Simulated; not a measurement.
## GeCl2 (model cell, started as rutile): following an unstable mode

Aim: this structure of GeCl2 (model cell, started as rutile) is to be tested for unstable modes, and one is followed downhill.

Main program and level: unnamed code; DFT r2SCAN, scalar-relativistic, plane waves, PAW.

The structure was built from a prototype and need not be the compound's stable phase.

**1. The structure**

It takes space group P4_2/mnm (No. 136, tetragonal). The conventional cell has a = 6.321 Å, b = 6.321 Å, c = 3.945 Å, α = 90.00°, β = 90.00°, γ = 90.00°. Nearest to Ge lie 6 Cl at 2.67 Å. Cl has 3 Ge at 2.67 Å nearest. Farther neighbours and most contacts between anions are not listed.

**2. Phonons on a q mesh**

The cell comes from relaxations at this level that are not shown. The mesh has a single point along some directions, so zone-edge points there are not solved. Linear response on a 1×1×2 q mesh gives force constants as far as a supercell of that size would, and the tensors from the zone-centre run are typed in so that the long-range dipole term is interpolated apart.

File input.yaml:

```yaml
crystal:
  lattice:
    - [6.3207850091, 0.0, 0.0]
    - [0.0, 6.3207850091, 0.0]
    - [0.0, 0.0, 3.9452370847]
  atoms:
    - { symbol: Ge, position: [0.0, 0.0, 0.0] }
    - { symbol: Ge, position: [0.5, 0.5, 0.5] }
    - { symbol: Cl, position: [0.2986439101, 0.2986439101, 0.0] }
    - { symbol: Cl, position: [0.7013560899, 0.7013560899, 0.0] }
    - { symbol: Cl, position: [0.7986439101, 0.2013560899, 0.5] }
    - { symbol: Cl, position: [0.2013560899, 0.7986439101, 0.5] }
kpoints:
  mp_grid: { grid: [4, 4, 8] }
hamiltonian:
  xc: r2scan
scf:
  occupations: { method: fixed }
output:
  eigenvalues: true
phonons:
  method: dfpt
  qmesh: [1, 1, 2]
  temperatures: { t_max: 1000, t_step: 50 }
  qpath:
    path:
      - [[0.0, 0.0, 0.0], [0.0, 0.5, 0.0], [0.5, 0.5, 0.0], [0.0, 0.0, 0.0], [0.0, 0.0, 0.5], [0.0, 0.5, 0.5], [0.5, 0.5, 0.5], [0.0, 0.0, 0.5]]
      - [[0.0, 0.5, 0.0], [0.0, 0.5, 0.5]]
      - [[0.5, 0.5, 0.0], [0.5, 0.5, 0.5]]
    npoints: 10
  non_analytic_term:
    high_frequency_dielectric_tensor: [[5.5075, 0.0, 0.0], [0.0, 5.5075, 0.0], [0.0, 0.0, 5.1782]]
    born_effective_charges:
      - { species: Ge, tensor: [[4.0385, 0.7144, 0.0], [0.7144, 4.0385, 0.0], [0.0, 0.0, 4.1972]] }
      - { species: Ge, tensor: [[4.0385, -0.7144, 0.0], [-0.7144, 4.0385, 0.0], [0.0, 0.0, 4.1972]] }
      - { species: Cl, tensor: [[-2.0193, -1.7481, 0.0], [-1.7481, -2.0193, 0.0], [0.0, 0.0, -2.0986]] }
      - { species: Cl, tensor: [[-2.0193, -1.7481, 0.0], [-1.7481, -2.0193, 0.0], [0.0, 0.0, -2.0986]] }
      - { species: Cl, tensor: [[-2.0193, 1.7481, 0.0], [1.7481, -2.0193, 0.0], [0.0, 0.0, -2.0986]] }
      - { species: Cl, tensor: [[-2.0193, 1.7481, 0.0], [1.7481, -2.0193, 0.0], [0.0, 0.0, -2.0986]] }
    source: "zone-centre run at this cell"
```

Run with:

```bash
dft run input.yaml --threads 8 --pin off --max-ram 14336MiB --backend cpu --events-out ev --progress --plain --runs-dir out
```

Numbers of over 12 decimals in the logs are rounded to 6 here.

What it wrote:

```text
Warning: phonons: the dynamical matrix that this run interpolates holds no multipole term above the dipole-dipole one, and a site of this crystal is no centre of inversion, so its interpolated transverse optical and acoustic branches and sound speeds can stay off near Gamma, and the density of states and the thermodynamics with them. What a run solves at a wave vector of phonons.qpoints, Gamma apart, where the deck admits one, is free of this, and under fd what a larger phonons.supercell samples
Engine: dft, aarch64-unknown-linux-gnu
Pseudopotentials: kind: paw
Pseudopotential: Ge, paw, valence charge 14, recommended cutoff 500 eV (meta_gga), Ge.paw
Pseudopotential: Cl, paw, valence charge 7, recommended cutoff 500 eV (meta_gga), Cl.paw
Functional definition: r2SCAN
  parameter k0 = 0.174
  parameter k1 = 0.065
  parameter a1 = 4.9479
  exchange = r2scan_x(k0 = k0, k1 = k1, a1 = a1)
  correlation = r2scan_c
Crystal: 6 atoms, lattice volume = 157.621 Å³
Basis set: ecut = 500 eV, 4059 PW (Γ), exchange–correlation on 240×240×150 points (125 copies of the dense FFT grid, shifted against one another)
Bands: 34, of which v1, the nominal top of the filled ones, is band 28 counted from 1 (27 counted from 0)
Symmetry: 16 space group operations
k-points: 68 of 128 (irreducible under 1 space group operation, time reversal used)
Non-local potential: Ge, projectors of the file, l = 0: 2, l = 1: 2, l = 2: 3, l = 3: 1
Non-local potential: Cl, projectors of the file, l = 0: 2, l = 1: 2, l = 2: 2
PAW form: soft (Blöchl's): semilocal exchange-correlation on the pseudo side does not see the compensation charge
PAW frozen core: Ge, regenerated for the run's functional (the file was generated under x = pbe(κ = 0.804, μ = 0.219515), c = pbe(β = 0.066725))
PAW frozen core: Cl, regenerated for the run's functional (the file was generated under x = pbe(κ = 0.804, μ = 0.219515), c = pbe(β = 0.066725))
PAW one-centre angular grid: Ge, 590 points (default); XC on 160 Gauss nodes
PAW one-centre angular grid: Cl, 302 points (default); XC on 160 Gauss nodes
Initial density: superposition of atomic densities (neutral atoms: chi_scale 0, normalization atom), corrected by the library's trained network
Initial wavefunctions: pseudopotential atomic-orbital guess
Functional: x = r2scan, c = r2scan; τ floored in thin density (d = 2e-4 eV/Å³)
SCF iter   1: F=—  HF=-12944.699734 eV  |F-HF|=—  |Δ(HF+E_count)|=         —  Δρ=4.69e-3  dr2=1.73e-2  dr2_τ=7.53e-3  ethr=1.77e-3  ⟨swp⟩=5.0  Hψ=8247  notcnv=0  defer=263
preconditioner: auto → Resta (q_TF=auto, 2.296 Å⁻¹)  ε∞=3.9  [insulator: Δε(μ)=2.165 eV  Ē_g=10.417 eV  n_scr=38 (ndim 8)  ℏωp=17.7 eV  f_vac=0.105  ε∞_Penn≈3.9]
SCF iter   2: F=—  HF=-12944.716385 eV  |F-HF|=—  |Δ(HF+E_count)|=   1.67e-2  Δρ=2.30e-3  dr2=6.37e-3  dr2_τ=1.29e-4  ethr=3.09e-5  ⟨swp⟩=2.0  Hψ=4904  notcnv=0  defer=266
SCF iter   3: F=—  HF=-12944.716246 eV  |F-HF|=—  |Δ(HF+E_count)|=   1.40e-4  Δρ=1.01e-3  dr2=1.31e-3  dr2_τ=2.81e-5  ethr=1.14e-5  ⟨swp⟩=2.3  Hψ=2703  notcnv=0  defer=270
SCF iter   4: F=—  HF=-12944.716270 eV  |F-HF|=—  |Δ(HF+E_count)|=   2.39e-5  Δρ=1.27e-4  dr2=1.60e-5  dr2_τ=1.01e-6  ethr=2.34e-6  ⟨swp⟩=2.0  Hψ=3286  notcnv=0  defer=270
SCF iter   5: F=—  HF=-12944.716282 eV  |F-HF|=—  |Δ(HF+E_count)|=   1.30e-5  Δρ=3.16e-5  dr2=2.93e-6  dr2_τ=3.71e-7  ethr=2.86e-8  ⟨swp⟩=2.0  Hψ=3420  notcnv=0  defer=116
SCF iter   6: F=—  HF=-12944.716356 eV  |F-HF|=—  |Δ(HF+E_count)|=   7.38e-5  Δρ=8.22e-6  dr2=2.28e-7  dr2_τ=2.92e-9  ethr=5.24e-9  ⟨swp⟩=2.0  Hψ=3149  notcnv=0  defer=116
SCF iter   7: F=—  HF=-12944.716356 eV  |F-HF|=—  |Δ(HF+E_count)|=   1.53e-7  Δρ=2.39e-6  dr2=1.45e-8  dr2_τ=3.23e-10  ethr=4.08e-10  ⟨swp⟩=2.0  Hψ=4100  notcnv=0  defer=116
SCF iter   8: F=—  HF=-12944.716356 eV  |F-HF|=—  |Δ(HF+E_count)|=   1.43e-8  Δρ=4.52e-7  dr2=3.51e-10  dr2_τ=1.30e-11  ethr=2.59e-11  ⟨swp⟩=2.0  Hψ=4100  notcnv=0  defer=116
SCF iter   9: F=—  HF=-12944.716356 eV  |F-HF|=—  |Δ(HF+E_count)|=  6.15e-10  Δρ=8.68e-8  dr2=1.53e-11  dr2_τ=8.31e-13  ethr=1.00e-12  ⟨swp⟩=2.0  Hψ=4100  notcnv=0  defer=116
SCF iter  10: F=-12944.716356 eV  HF=-12944.716356 eV  |F-HF|=0.00e0  |Δ(HF+E_count)|=  1.82e-11  Δρ=1.78e-8  dr2=6.40e-13  dr2_τ=2.72e-14  ethr=1.00e-12  ⟨swp⟩=11.5  Hψ=12102  notcnv=0
SCF 1 converged in 10 iterations: F = -12944.716356 eV  dr2 = 6.40e-13
  greatest PAW one-centre occupation: 0.998 electrons in one spin orbital (limit 2), on the Ge atom at site 0 (counted from 0), in its partial waves of l = 2
DFPT response loops at Γ: preconditioner auto → Resta (q_TF=auto, 2.296 Å⁻¹)  ε∞=5.2 (no band partly filled); β = 1.00, the filter's whole step (`scf.mixing.beta` (0.50) is not read by the response loops at its default; to damp them type it under 1.00, their step now; it binds the ground state too); Broyden in place of MSR1
NSCF: frozen V_eff on 30 k-points
NSCF: frozen V_eff on 100 k-points
DFPT response loops at q = (0, 0, -0.5) (fractional): mixed as the last ones told, above
SCF converged after 10 iterations
Free energy (F): -12944.716356 eV
Harris-Foulkes:  -12944.716356 eV  (|F-HF|=0.00e0)
Internal energy: -12944.716356 eV  (E = F + TS)
E sigma→0 (E₀):  -12944.716356 eV
Fermi energy:    3.298500 eV
--- Per-component energies (eV) ---
  E_band       = -545.813616
  E_kinetic    = 855.329851
  E_local      = -6642.206700  (includes V_loc(G=0)·N_el)
  E_nonlocal   = 937.986384
  E_hartree    = 2768.162021
  E_xc         = -551.045601
  E_vxc        = -669.939449  (∫ρ·V_xc dr)
  E_paw        = -6716.527123  (= ΣΔE_a)
  E_vpaw       = -599.493011  (= ΣTr[D̂ρ^β])
  E_aug_tail   = 0.000175  (compensation charges beyond the density's cutoff)
  E_vtau       = 36.185113  (kinetic-family band-sum trace: ∫τ·v_τ [+ j·A + Jᵃ·Aᵃ] dr)
  E_ewald      = -3593.698206
  E_core_change = -2.717159  (= ΣΔE_core)
  E_smearing   = -0.000000  (= −TS)
  E_closure    = -0.000000  (closes the sum)
  Σ components = -12944.716356   (vs F -12944.716356, Δ=0.00e0)
--- Band table (eV; the first three rows and the last of 68) ---
  k-point 0: bands = [... 24 lower, 1.2201, 1.2201, 1.6245, 3.1542, 5.6757, 5.6757, 6.3360, 8.2225, ... 2 higher]
  k-point 1: bands = [... 24 lower, 1.2006, 1.2006, 1.5628, 3.2864, 6.0615, 6.0615, 6.3477, 8.2420, ... 2 higher]
  k-point 2: bands = [... 24 lower, 1.0870, 1.3776, 1.5784, 3.2985, 6.5984, 6.8032, 6.8032, 8.2779, ... 2 higher]
  k-point 67: bands = [... 24 lower, 1.0435, 1.0435, 1.7832, 1.7832, 7.4029, 7.4029, 7.6137, 7.6137, ... 2 higher]
--- Phonons (Γ-DFPT): 4 representative perturbations + reference, on 68 of 128 k-points (Σ response iterations 29) ---
  k mesh reduced under 1 symmetry operation, with k and −k counted as one. Each operation leaves every solved perturbation unchanged. A smaller set is not considered because the functional reads the kinetic-energy density
  ASR residual: 1.314e-4 → 0.000e0 eV/Å²; symmetrization residual: 2.435e-5 eV/Å²
  ASR residual per site (eV/Å²): 1.31e-4 1.31e-4 1.38e-5 1.38e-5 1.38e-5 1.38e-5
  Γ frequencies (cm⁻¹): -100.87 -100.87 -98.53 -19.14 0.00 0.00 0.00 16.50 70.51 77.90 77.90 106.97 150.37 150.37 177.68 177.68 199.12 246.93
--- Phonons (arbitrary-q DFPT): 2 irreducible q on the 1×1×2 mesh ---
  q = [0.0000, 0.0000, 0.0000] (star 1, of the zone-centre solve; hermiticity 1.33e-5, symmetrization 3.36e-8): -100.87 -100.87 -98.53 -19.14 0.00 0.00 0.00 16.50 70.51 77.90 77.90 106.97 150.37 150.37 177.68 177.68 199.12 246.93
  q = [0.0000, 0.0000, -0.5000] (star 1, 4 solved perturbations in 170 linear systems a pass and spin channel, the states on 50 of 128 k-point pairs; hermiticity 1.68e-6, symmetrization 1.70e-12): -104.71 -104.71 64.15 64.15 76.17 76.17 79.47 79.47 84.11 84.11 123.56 123.56 136.92 136.92 141.84 141.84 209.56 209.56
  sum rule: each row above includes the acoustic sum rule's correction from the zone centre's row sums; it moved no ω² by more than (0.73 cm⁻¹)²
  mesh force constants: q→R imaginary residual 0.00e0; ASR residual 1.314e-4 → 0.000e0 eV/Å²; symmetrization residual 1.998e-15 eV/Å²
  interpolated dispersion: 94 rows × 18 modes
  density of states and harmonic sums: on the 10×10×16 q-mesh, interpolated from the force constants of a 1×1×2 supercell (with the dipole–dipole term of supplied tensors)
  largest difference from the sums on the solved wave vectors: F 4.05e-1 eV, S 5.71e-4 and C_V 1.65e-4 eV/K
  zero-point energy: 0.110428 eV/cell   skipped modes (ω ≤ 0): 501, of them read as no rigid motion or as one in doubt: 498 (2.582e0 modes/cell left out, lowest -104.71 cm⁻¹)   left out of the sums: 1.44e-1 of the cell's modes: C_V's classical limit lies that fraction below 3 k_B per atom; for a crystal, a wire or a layer, F and S can be off by more, and a phonons.interpolated_qmesh denser along its periods is the remedy for the sampling
```

It took 4.8 min on 8 threads of Arm Neoverse N1, shared host; peak memory 3.6 GiB.

Numbers from this step:

| Quantity | Value |
| --- | --- |
| gap on the k-mesh | 2.197 eV |
| volume per atom | 26.27 Å³ |
| sum-rule residual before enforcement | 1.31e-4 eV/Å² |
| point group | 4/mmm |
| highest optical mode at the zone centre (no LO-TO term) | 246.9 cm⁻¹ |
| lowest optical zone-centre mode | -100.9 cm⁻¹ |
| lowest mode on the q mesh (acoustic modes at Γ apart) | -104.7 cm⁻¹ |
| highest frequency at a solved wavevector (no LO-TO term at Γ) | 246.9 cm⁻¹ |

Frequencies (cm⁻¹) solved at each irreducible wavevector; negative means imaginary. Frequencies by wavevector, by row:

```csv
q in reciprocal lattice units,star,mode 1,mode 2,mode 3,mode 4,mode 16,mode 17,mode 18
0 0 0,1,-100.9,-100.9,-98.5,-19.1,177.7,199.1,246.9
0 0 -0.5,1,-104.7,-104.7,64.2,64.2,141.8,209.6,209.6
```

Symmetry leaves 2 wavevectors to solve. The lowest mode among them, the acoustic zeros apart, lies at q = (0, 0, -0.5) and is imaginary, 104.7i cm⁻¹, so the energy falls along it.

**3. The mode frozen in, largest atomic shift 0 Å**

The mode followed lies at Γ with frequency 100.9i cm⁻¹ and is 2-fold degenerate, one of the unstable modes though not the softest. At small amplitude the distorted cell has space group no. 31 by a symmetry search on the positions. The undistorted cell that holds it gives the zero of energy on the same k mesh.

input.yaml, the sections that differ from step 2:

```yaml
scf:
  occupations: { method: gaussian, width: 0.02 }
output:
  forces: true
  stress: true
  eigenvalues: true
# crystal, kpoints, hamiltonian: as in step 2
# phonons: removed
```

What it wrote:

```text
[...]
Crystal: 6 atoms, lattice volume = 157.621 Å³
Basis set: ecut = 500 eV, 4059 PW (Γ), exchange–correlation on 192×192×120 points (64 copies of the dense FFT grid, shifted against one another)
Bands: 34, of which v1, the nominal top of the filled ones, is band 28 counted from 1 (27 counted from 0)
Symmetry: 16 space group operations
[...]
k-points: 30 of 128
[...]
k-point 0: bands = [... 24 lower, 1.2201, 1.2201, 1.6245, 3.1542, 5.6757, 5.6757, 6.3360, 8.2225, ... 1 higher]
  k-point 1: bands = [... 24 lower, 1.2006, 1.2006, 1.5628, 3.2864, 6.0615, 6.0615, 6.3477, 8.2420, ... 1 higher]
  k-point 2: bands = [... 24 lower, 1.0870, 1.3777, 1.5784, 3.2985, 6.5984, 6.8032, 6.8032, 8.2779, ... 1 higher]
  k-point 29: bands = [... 24 lower, 1.0435, 1.0435, 1.7833, 1.7833, 7.4029, 7.4029, 7.6137, 7.6137, ... 1 higher]
[key lines of the parts left out:]
SCF converged after 7 iterations
Free energy (F): -12944.716357 eV
Fermi energy:    4.396804 eV
P = ⅓ Tr σ = 0.0017 GPa (0.017 kbar)
```

Wall time 4.6 s (8 threads); peak memory 0.99 GiB; 34 s of CPU time.

This step gave:

```
pressure                         : 0.001656 GPa
energy from the undistorted cell : 0 meV/atom
```

At this level the gap is 2.20 eV on the k-mesh of the self-consistent run, which can miss the band edges.

**4. The mode frozen in, largest atomic shift 0.14 Å**

The atoms are moved along the unstable eigenvector, the largest shift by 0.14 Å, with the cell fixed.

File input.yaml:

```yaml
crystal:
  lattice:
    - [6.3207850091, 0.0, 0.0]
    - [0.0, 6.3207850091, 0.0]
    - [0.0, 0.0, 3.9452370847]
  atoms:
    - { symbol: Ge, position: [-0.0135686318, -0.0089553711, 0.0] }
    - { symbol: Ge, position: [0.4864313682, 0.5089553711, 0.5] }
    - { symbol: Cl, position: [0.3125436241, 0.3158886974, 0.0] }
    - { symbol: Cl, position: [0.715255804, 0.7186008772, 0.0] }
    - { symbol: Cl, position: [0.8125436241, 0.1841113026, 0.5] }
    - { symbol: Cl, position: [0.215255804, 0.7813991228, 0.5] }
kpoints:
  mp_grid: { grid: [4, 4, 8] }
hamiltonian:
  xc: r2scan
scf:
  occupations: { method: gaussian, width: 0.02 }
output:
  forces: true
  stress: true
  eigenvalues: true
  write_density: true
  write_potential: true
  elf: true
  volumetric_format: npy
```

What it wrote:

```text
[...]
Crystal: 6 atoms, lattice volume = 157.621 Å³
Basis set: ecut = 500 eV, 4059 PW (Γ), exchange–correlation on 192×192×120 points (64 copies of the dense FFT grid, shifted against one another)
Bands: 34, of which v1, the nominal top of the filled ones, is band 28 counted from 1 (27 counted from 0)
Symmetry: 4 space group operations
[...]
k-point 0: bands = [... 24 lower, 1.1657, 1.2116, 1.5496, 3.1692, 5.6894, 5.7191, 6.4496, 8.4820, ... 2 higher]
  k-point 1: bands = [... 24 lower, 1.1501, 1.3799, 1.5039, 3.3032, 6.0284, 6.1175, 6.5098, 8.4398, ... 2 higher]
  k-point 2: bands = [... 24 lower, 1.0367, 1.3285, 1.7202, 3.3231, 6.5987, 6.9344, 6.9811, 8.3555, ... 2 higher]
  k-point 44: bands = [... 24 lower, 1.0303, 1.0303, 1.8361, 1.8361, 7.5652, 7.5652, 7.7122, 7.7122, ... 2 higher]
[key lines of the parts left out:]
SCF converged after 7 iterations
Free energy (F): -12944.765398 eV
Fermi energy:    4.506277 eV
P = ⅓ Tr σ = 1.1540 GPa (11.540 kbar)
```

Elapsed: 12 s, on 8 threads; peak memory 0.92 GiB; 92 s of CPU time.

This step gave:

| Quantity | Value |
| --- | --- |
| pressure | 1.154 GPa |
| gap on the k-mesh | 2.366 eV |
| energy from the undistorted cell | -8.174 meV/atom |

The energy, extrapolated to zero smearing, is -8.17 meV/atom against the undistorted cell.

The run ends at a pressure of 1.15 GPa, with forces up to 0.086 eV/Å.

**5. Energy along the mode, all amplitudes (two of the runs are shown above)**

An imaginary frequency means negative curvature, so the energy should fall and then rise again as anharmonic terms take over.

Numbers from this step:

| Property | Result |
| --- | --- |
| depth at the lowest point sampled | 8.174 meV/atom |
| largest atomic shift at that point | 0.14 Å |

Table of energy from the parent by largest atomic shift:

```csv
largest atomic shift (Å),energy from the parent (meV/atom)
0.000,0
0.040,-1.06
0.080,-3.83
0.140,-8.17
0.220,-1.46
0.320,71.5
```

Displacement at unit largest shift by atom:

```csv
atom,x (Å),y (Å),z (Å),size
Ge1,-0.61,-0.40,0.00,0.73
Ge2,-0.61,0.40,0.00,0.73
Cl3,0.63,0.78,0.00,1.00
Cl4,0.63,0.78,0.00,1.00
Cl5,0.63,-0.78,0.00,1.00
Cl6,0.63,-0.78,0.00,1.00
```

The lowest of the steps tried is at 0.14 Å, 8.17 meV/atom below the parent; the bottom of the well need not coincide with a step.

[end of part 1 of 3]

[Logs are printed without paths, hosts, clocks, repeated set-up lines and the standing remarks that a program may print on its own settings, such as how far it seeks lower states.]

[Hosts, paths, dates, database ids (printed as entryN), source tags and the programs' standing remarks are cut or masked in the printed files.]
